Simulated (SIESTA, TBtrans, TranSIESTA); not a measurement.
# 3 atomic layers of Ge(001) between CoSi2(001) leads (relaxed at zero bias, lead layers held): electron transport, part 2 of 2

Which level of theory is enough for the transmission of 3 atomic layers of Ge(001) between CoSi2(001) leads (relaxed at zero bias, lead layers held)? The current runs along the third cell vector; the first and last atoms are layers of the leads.

SIESTA 5.4.2, TranSIESTA 5.4.2 and TBtrans 5.4.2; PBE, numerical atomic orbitals (DZP), PseudoDojo norm-conserving files converted to PSML; other levels are named step by step (the session's first sound run).

So far, conductance (G₀): step 5 (transmission at zero bias) 0.488; step 7 (case periodic cell) 0.470. Also open channels of the lead: step 5 1.54.

## (8) The junction at zero bias, case basis SZP, periodic cell

This step: PBE, numerical atomic orbitals (SZP), PseudoDojo norm-conserving files converted to PSML; periodic run of the junction (SIESTA 5.4.2).

Changed here: basis SZP, periodic cell. A smaller basis is cheaper as a rule and a larger one more complete; the conductance shows what that is worth. The electrode was run again at this level first.

Input file DEV.fdf:

```
SystemLabel DEV
NumberOfAtoms 41
NumberOfSpecies 3
%block ChemicalSpeciesLabel
  1 27 Co
  2 14 Si
  3 32 Ge
%endblock ChemicalSpeciesLabel
LatticeConstant 1.0 Ang
%block LatticeVectors
  3.818377 0.000000 0.000000
  0.000000 3.818377 0.000000
  0.000000 0.000000 38.342000
%endblock LatticeVectors
AtomicCoordinatesFormat Ang
%block AtomicCoordinatesAndAtomicSpecies
  0.000000 0.000000 0.675000 1
  1.909188 0.000000 2.025000 2
  0.000000 1.909188 2.025000 2
  1.909188 1.909188 3.375000 1
  1.909188 0.000000 4.725000 2
  0.000000 1.909188 4.725000 2
  0.000000 0.000000 6.075000 1
  1.909188 0.000000 7.425000 2
  0.000000 1.909188 7.425000 2
  1.909188 1.909188 8.775000 1
  1.909188 0.000000 10.125000 2
  0.000000 1.909188 10.125000 2
  -0.000000 -0.000000 11.422092 1
  1.909188 -0.000000 12.656108 2
  -0.000000 1.909188 12.679034 2
  1.909189 1.909189 14.043621 1
  1.909188 -0.000000 15.153031 2
  -0.000000 1.909188 15.305449 2
  -0.000001 -0.000000 16.914918 3
  1.909188 -0.000000 18.499307 3
  1.909187 1.909188 20.085656 3
  1.909189 -0.000000 21.861045 2
  -0.000001 1.909188 21.701229 2
  -0.000000 -0.000000 22.969974 1
  1.909189 -0.000000 24.378204 2
  0.000000 1.909188 24.352651 2
  1.909189 1.909188 25.618774 1
  1.909189 -0.000000 26.954309 2
  0.000000 1.909188 26.939335 2
  0.000000 0.000000 28.217000 1
  1.909188 0.000000 29.567000 2
  0.000000 1.909188 29.567000 2
  1.909188 1.909188 30.917000 1
  1.909188 0.000000 32.267000 2
  0.000000 1.909188 32.267000 2
  0.000000 0.000000 33.617000 1
  1.909188 0.000000 34.967000 2
  0.000000 1.909188 34.967000 2
  1.909188 1.909188 36.317000 1
  1.909188 0.000000 37.667000 2
  0.000000 1.909188 37.667000 2
%endblock AtomicCoordinatesAndAtomicSpecies
XC.Functional GGA
XC.Authors PBE
PAO.BasisSize SZP
PAO.EnergyShift 0.01 Ry
PAO.SplitNorm 0.15
Mesh.Cutoff 300 Ry
ElectronicTemperature 300 K
Spin non-polarized
MaxSCFIterations 200
SCF.MustConverge true
SCF.DM.Tolerance 0.0001
SCF.H.Tolerance 0.001 eV
SCF.Mixer.Method Pulay
SCF.Mixer.Weight 0.05
SCF.Mixer.History 10
WriteMullikenPop 1
%block kgrid.MonkhorstPack
  8 0 0 0.0
  0 8 0 0.0
  0 0 2 0.0
%endblock kgrid.MonkhorstPack
%block TS.Elecs
  Left
  Right
%endblock TS.Elecs
%block TS.Elec.Left
  HS ELEC.TSHS
  DM-init bulk
  chemical-potential Left
  semi-inf-direction -A3
  electrode-position 1
  bulk true
  Eta 0.0001 eV
  Out-of-core true
  tbt.Out-of-core false
%endblock TS.Elec.Left
%block TS.Elec.Right
  HS ELEC.TSHS
  DM-init bulk
  chemical-potential Right
  semi-inf-direction +A3
  electrode-position end -1
  bulk true
  Eta 0.0001 eV
  Out-of-core true
  tbt.Out-of-core false
%endblock TS.Elec.Right
%block TS.ChemPots
  Left
  Right
%endblock TS.ChemPots
%block TS.ChemPot.Left
  mu V/2
  contour.eq
    begin
      C-Left
      T-Left
    end
%endblock TS.ChemPot.Left
%block TS.Contour.C-Left
  part circle
  from -120.0 eV + V/2 to -10 kT + V/2
  points 40
  method g-legendre
%endblock TS.Contour.C-Left
%block TS.Contour.T-Left
  part tail
  from prev to inf
  points 10
  method g-fermi
%endblock TS.Contour.T-Left
%block TS.ChemPot.Right
  mu -V/2
  contour.eq
    begin
      C-Right
      T-Right
    end
%endblock TS.ChemPot.Right
%block TS.Contour.C-Right
  part circle
  from -120.0 eV - V/2 to -10 kT - V/2
  points 40
  method g-legendre
%endblock TS.Contour.C-Right
%block TS.Contour.T-Right
  part tail
  from prev to inf
  points 10
  method g-fermi
%endblock TS.Contour.T-Right
TS.Elecs.Neglect.Principal true
TS.Contours.Eq.Pole 2.5 eV
%block TS.Contours.nEq
  neq
%endblock TS.Contours.nEq
%block TS.Contour.nEq.neq
  part line
  from -|V|/2 - 5 kT to |V|/2 + 5 kT
  delta 0.02 eV
  method mid-rule
%endblock TS.Contour.nEq.neq
Diag.ParallelOverK true
SaveElectrostaticPotential true
DM.UseSaveDM true
SolutionMethod diagon
TS.HS.Save true
```

On the command line:

```console
$ OMP_NUM_THREADS=1 mpirun -n 4 siesta DEV.fdf > szp.scf0.out
```

Wall time 4 min (4 MPI ranks of Arm Neoverse V1, shared host); peak memory 1.4 GiB.

Counted from each run's Fermi level, the end layer's on-site energies lie 0.064 eV from those of the bulk electrode, a step that scatters a little. The largest force on an atom between the electrode layers is 0.50 eV/Å.

## (9) Transmission at zero bias, case basis SZP, periodic cell

This step: PBE, numerical atomic orbitals (SZP), PseudoDojo norm-conserving files converted to PSML; Hamiltonian of the periodic cell between leads' self-energies (TBtrans 5.4.2).

Input file TBT.fdf:

```
TS.Voltage 0 eV
TBT.HS DEV.TSHS
%block TBT.k
  14 0 0 0.0
  0 14 0 0.0
  0 0 1 0.0
%endblock TBT.k
%block TBT.Contour.line
  from -0.62 eV to 0.62 eV
  delta 0.04 eV
  method mid-rule
%endblock TBT.Contour.line
TBT.T.Bulk true
TBT.DOS.Gf true
TBT.T.Eig 0
TBT.Elecs.Eta 0.0001 eV
%include DEV.fdf
```

On the command line:

```console
$ OMP_NUM_THREADS=1 mpirun -n 4 tbtrans TBT.fdf > szp.tbt0.out
```

The job ended after 2.4 min (4 MPI ranks; peak memory 0.25 GiB).

One spin. The transmission by energy, zero at the Fermi level:

```tsv
energy (eV)	transmission
-0.600	0.462
-0.560	0.452
-0.520	0.527
-0.480	0.564
-0.440	0.559
-0.400	0.565
-0.360	0.544
-0.320	0.540
-0.280	0.546
-0.240	0.522
-0.200	0.493
-0.160	0.461
-0.120	0.463
-0.080	0.460
-0.040	0.456
0.000	0.459
0.040	0.465
0.080	0.464
0.120	0.456
0.160	0.455
0.200	0.453
0.240	0.438
0.280	0.448
0.320	0.427
0.360	0.414
0.400	0.419
0.440	0.407
0.480	0.363
0.520	0.361
0.560	0.381
0.600	0.345
```

The conductance is 0.460 G0, 5.7 % under that of the case PBE, DZP. Per area that is a resistance of 0.00409 Ω µm², or 2.84 fΩ m² once the contact resistance of the lead's 1.511 channels (thermal mean) is taken off.

## (10) The junction at zero bias, case functional LDA, periodic cell

This step: LDA, numerical atomic orbitals (DZP), PseudoDojo norm-conserving files converted to PSML; periodic run of the junction (SIESTA 5.4.2).

Changed here: functional LDA, periodic cell. The functional moves the levels of the channel against the Fermi level. The electrode was run again at this level first.

DEV.fdf, as its differences from that of step 8:

```diff
@@ -58,5 +58,5 @@
 %endblock AtomicCoordinatesAndAtomicSpecies
-XC.Functional GGA
-XC.Authors PBE
-PAO.BasisSize SZP
+XC.Functional LDA
+XC.Authors PW92
+PAO.BasisSize DZP
 PAO.EnergyShift 0.01 Ry
```

On the command line:

```console
$ OMP_NUM_THREADS=1 mpirun -n 4 siesta DEV.fdf > lda.scf0.out
```

Wall time 10 min (4 MPI ranks); peak memory 1.7 GiB.

Counted from each run's Fermi level, the end layer's on-site energies lie 0.058 eV from those of the bulk electrode, a step that scatters a little. The largest force on an atom between the electrode layers is 0.32 eV/Å.

## (11) T(E) at 0 V, case functional LDA, periodic cell

This step: LDA, numerical atomic orbitals (DZP), PseudoDojo norm-conserving files converted to PSML; Hamiltonian of the periodic cell between leads' self-energies (TBtrans 5.4.2).

TBT.fdf is that of step 9.

On the command line:

```console
$ OMP_NUM_THREADS=1 mpirun -n 4 tbtrans TBT.fdf > lda.tbt0.out
```

Wall time 7 min (4 MPI ranks); peak memory 0.29 GiB.

One spin. Table of transmission by energy, zero at the Fermi level:

```tsv
energy (eV)	transmission
-0.600	0.492
-0.560	0.550
-0.520	0.583
-0.480	0.580
-0.440	0.574
-0.400	0.586
-0.360	0.576
-0.320	0.569
-0.280	0.559
-0.240	0.532
-0.200	0.493
-0.160	0.481
-0.120	0.476
-0.080	0.470
-0.040	0.477
0.000	0.477
0.040	0.487
0.080	0.509
0.120	0.497
0.160	0.490
0.200	0.474
0.240	0.484
0.280	0.491
0.320	0.457
0.360	0.448
0.400	0.448
0.440	0.420
0.480	0.397
0.520	0.407
0.560	0.402
0.600	0.366
```

The conductance is 0.481 G0, 1.3 % under that of the case PBE, DZP. Per area that is a resistance of 0.00391 Ω µm², or 2.70 fΩ m² once the contact resistance of the lead's 1.551 channels (thermal mean) is taken off.

## (12) The junction at zero bias

This step: PBE, numerical atomic orbitals (DZP), PseudoDojo norm-conserving files converted to PSML; periodic run of the junction (SIESTA 5.4.2).

 The transverse mesh named in this case acts in the transmission step alone.

DEV.fdf, as its differences from that of step 10:

```diff
@@ -58,4 +58,4 @@
 %endblock AtomicCoordinatesAndAtomicSpecies
-XC.Functional LDA
-XC.Authors PW92
+XC.Functional GGA
+XC.Authors PBE
 PAO.BasisSize DZP
```

On the command line:

```console
$ OMP_NUM_THREADS=1 mpirun -n 4 siesta DEV.fdf > dense.scf0.out
```

The job ended after 11 min (4 MPI ranks; peak memory 1.7 GiB).

Counted from each run's Fermi level, the end layer's on-site energies lie 0.059 eV from those of the bulk electrode, a step that scatters a little.

## (13) T(E) at 0 V

This step: PBE, numerical atomic orbitals (DZP), PseudoDojo norm-conserving files converted to PSML; Hamiltonian of the periodic cell between leads' self-energies (TBtrans 5.4.2).

TBT.fdf, as its differences from that of step 11:

```diff
@@ -3,4 +3,4 @@
 %block TBT.k
-  14 0 0 0.0
-  0 14 0 0.0
+  28 0 0 0.0
+  0 28 0 0.0
   0 0 1 0.0
```

On the command line:

```console
$ OMP_NUM_THREADS=1 mpirun -n 4 tbtrans TBT.fdf > dense.tbt0.out
```

Wall time 28 min (4 MPI ranks); peak memory 0.3 GiB.

One spin. Table of transmission by energy, zero at the Fermi level:

```tsv
energy (eV)	transmission
-0.600	0.515
-0.560	0.562
-0.520	0.587
-0.480	0.575
-0.440	0.557
-0.400	0.542
-0.360	0.548
-0.320	0.537
-0.280	0.525
-0.240	0.507
-0.200	0.490
-0.160	0.486
-0.120	0.489
-0.080	0.489
-0.040	0.481
0.000	0.463
0.040	0.462
0.080	0.483
0.120	0.483
0.160	0.477
0.200	0.462
0.240	0.453
0.280	0.456
0.320	0.445
0.360	0.441
0.400	0.430
0.440	0.391
0.480	0.390
0.520	0.397
0.560	0.401
0.600	0.374
```

The conductance is 0.471 G0, 3.4 % under that of the case PBE, DZP. Per area that is a resistance of 0.00399 Ω µm², or 2.73 fΩ m² once the contact resistance of the lead's 1.488 channels (thermal mean) is taken off.

## (14) Levels compared

This step: transmission of one junction over levels of basis, functional and code, with cost (SIESTA post-processed).

The levels are set side by side. They share one geometry, unless a row names other leads, so they differ by the settings that each row names.

Times from shared hosts. Ladder, by row:

```tsv
level	program	T at E_F, sum over listed spins	conductance (G0)	r.m.s. of T(E) from the first row	core-minutes, all zero-bias steps
PBE, DZP	TBtrans	0.4895	0.4879	0	116.7
periodic cell	TBtrans	0.4682	0.4705	0.0216	72.43
basis SZP, periodic cell	TBtrans	0.4595	0.4603	0.03827	27.56
functional LDA, periodic cell	TBtrans	0.4767	0.4814	0.01766	71.33
periodic cell, transverse k mesh 28×28	TBtrans	0.4629	0.4712	0.02741	158.2
```

1e-10 stands for smaller values and for energies where a level's lead has no channel. Transmission against energy, zero at the Fermi level:

```tsv
energy (eV)	PBE, DZP	periodic cell	basis SZP, periodic cell	functional LDA, periodic cell	periodic cell, transverse k mesh …
-0.600	0.501	0.485	0.462	0.492	0.515
-0.520	0.558	0.570	0.527	0.583	0.587
-0.480	0.557	0.569	0.564	0.580	0.575
-0.440	0.558	0.561	0.559	0.574	0.557
-0.360	0.573	0.558	0.544	0.576	0.548
-0.280	0.558	0.548	0.546	0.559	0.525
-0.240	0.563	0.525	0.522	0.532	0.507
-0.200	0.539	0.480	0.493	0.493	0.490
-0.120	0.490	0.465	0.463	0.476	0.489
-0.040	0.480	0.466	0.456	0.477	0.481
0.000	0.489	0.468	0.459	0.477	0.463
0.040	0.488	0.471	0.465	0.487	0.462
0.120	0.520	0.487	0.456	0.497	0.483
0.200	0.482	0.467	0.453	0.474	0.462
0.240	0.475	0.475	0.438	0.484	0.453
0.280	0.486	0.470	0.448	0.491	0.456
0.360	0.459	0.441	0.414	0.448	0.441
0.440	0.450	0.428	0.407	0.420	0.391
0.480	0.406	0.392	0.363	0.397	0.390
0.520	0.390	0.383	0.361	0.407	0.397
0.600	0.393	0.364	0.345	0.366	0.374
```

## (15) Summary of results

```json
{
 "conductance, PBE, DZP": "0.488 G₀",
 "conductance, periodic cell": "0.470 G₀",
 "conductance, basis SZP, periodic cell": "0.460 G₀",
 "conductance, functional LDA, periodic cell": "0.481 G₀",
 "conductance, periodic cell, transverse k mesh 28×28": "0.471 G₀",
 "largest force component left on a free atom in the relaxation shown, at its settings": "0.0579 eV/Å"
}
```

**Reading.** The conductance is 0.488 G0 by PBE, DZP and spans 0.460 (basis SZP, periodic cell) to 0.488 G0 (PBE, DZP) over the 5 levels of the ladder counted here; side tests aren't counted. So the choice hardly matters here. In the case PBE, DZP the junction passes 32 % of what the lead's channels allow. Among rungs that give a conductance the cost spans 28 to 158 core-minutes on shared hosts, where costs within about 30 % count as alike and the number of cycles enters too; among the ladder's rungs the cheapest within 10 % of the conductance by PBE, DZP is basis SZP, periodic cell, a match at the Fermi level that need not hold over the whole curve. T(E) is not on one transverse mesh throughout (14×14 and 28×28), so differences between cases hold the meshes' errors too. TranSIESTA warns that the electrodes have fewer than the 20 k-points along the current that it recommends. The first level has open boundaries; rungs on a periodic cell are best compared with each other, since against an open run the change of boundary enters too. The film is strained to the lead's lattice, with one termination and registry. Of the session's 17 records, 4 are not shown: repeated electrode runs and relaxations, cycles of the same form as earlier ones, some side tests of settings, or summaries that rest on unsound runs.

[Logs are printed without paths, hosts, clocks, repeated set-up lines and the standing remarks that a program may print on its own settings, such as how far it seeks lower states.]

[Hosts, paths, dates, database ids (printed as entryN), source tags and the programs' standing remarks are cut or masked in the printed files.]
